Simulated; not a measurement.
Records of electronic-structure calculations.

```cif
data_lapd9
_symmetry_space_group_name_H-M 'P 1'
_symmetry_Int_Tables_number 1
_cell_length_a 3.8900
_cell_length_b 5.5013
_cell_length_c 23.8893
_cell_angle_alpha 90.000
_cell_angle_beta 90.000
_cell_angle_gamma 90.000
_cell_volume 511.23
loop_
_atom_site_label
_atom_site_type_symbol
_atom_site_fract_x
_atom_site_fract_y
_atom_site_fract_z
_atom_site_occupancy
Pd1 Pd 0.00000 0.00000 0.35581 1
Pd2 Pd 0.00000 0.50000 0.35581 1
Pd3 Pd 0.50000 0.25000 0.41338 1
Pd4 Pd 0.50000 0.75000 0.41338 1
Pd5 Pd 0.00000 0.00000 0.47281 1
Pd6 Pd 0.00000 0.50000 0.47380 1
Pd7 Pd 0.50000 0.25074 0.53511 1
Pd8 Pd 0.50000 0.74926 0.53511 1
Pd9 Pd 0.00000 0.00000 0.59223 1
La10 La 0.00000 0.50000 0.60368 1
_calc_subject 'Simulated STM of Pd(110)-(2x1)-La surface alloy'
_calc_method 'plane-wave DFT, PBE, built-in PAW; Tersoff-Hamann images (and 2 further levels or steps)'
_calc_program 'unnamed code'
_calc_settings_of_one_run 'cutoff 420 eV, 16×12×1 k-mesh, Fermi-Dirac occupations, smearing width 0.05 eV, surface Pd(110)-(2x1)-La surface alloy, biases (-0.3, -1, -2, 0.3, 1, 2) V, heights (3, 5) Å'
_calc_cost '4 runs, 4.6 min in all on 4 threads of Intel Xeon Platinum 8488C (Sapphire Rapids), shared host (the runs of this entry)'
_calc_notes 'The program’s warnings: published levels not confirmed and xc potential rough in thin density. The in-plane cell was held at the value typed in, not relaxed. Spin-orbit coupling is left out, which matters for the bands of elements this heavy.'
_calc_work_function '2.59 eV'
_calc_filled_states_sample_bias_minus_0p3_v_setpoint_the_mean_density_at_3_a 'corrugation 0.31 Å, highest over Pd'
_calc_filled_states_sample_bias_minus_0p3_v_setpoint_the_mean_density_at_5_a 'corrugation 0.062 Å, highest over Pd'
_calc_filled_states_sample_bias_minus_1_v_setpoint_the_mean_density_at_3_a 'corrugation 0.19 Å, highest over Pd'
_calc_filled_states_sample_bias_minus_1_v_setpoint_the_mean_density_at_5_a 'corrugation 0.058 Å, highest over La'
_calc_filled_states_sample_bias_minus_2_v_setpoint_the_mean_density_at_3_a 'corrugation 0.22 Å, highest over Pd'
_calc_filled_states_sample_bias_minus_2_v_setpoint_the_mean_density_at_5_a 'corrugation 0.041 Å, highest over Pd'
_calc_empty_states_sample_bias_plus_0p3_v_setpoint_the_mean_density_at_3_a 'corrugation 0.36 Å, highest over Pd'
_calc_empty_states_sample_bias_plus_0p3_v_setpoint_the_mean_density_at_5_a 'corrugation 0.12 Å, highest over Pd'
_calc_empty_states_sample_bias_plus_1_v_setpoint_the_mean_density_at_3_a 'corrugation 0.23 Å, highest over Pd'
_calc_empty_states_sample_bias_plus_1_v_setpoint_the_mean_density_at_5_a 'corrugation 0.071 Å, highest over Pd'
```

[Logs are printed without paths, hosts, clocks, repeated set-up lines and the standing remarks that a program may print on its own settings, such as how far it seeks lower states.]

[Hosts, paths, dates, database ids (printed as entryN), source tags and the programs' standing remarks are cut or masked in the printed files.]
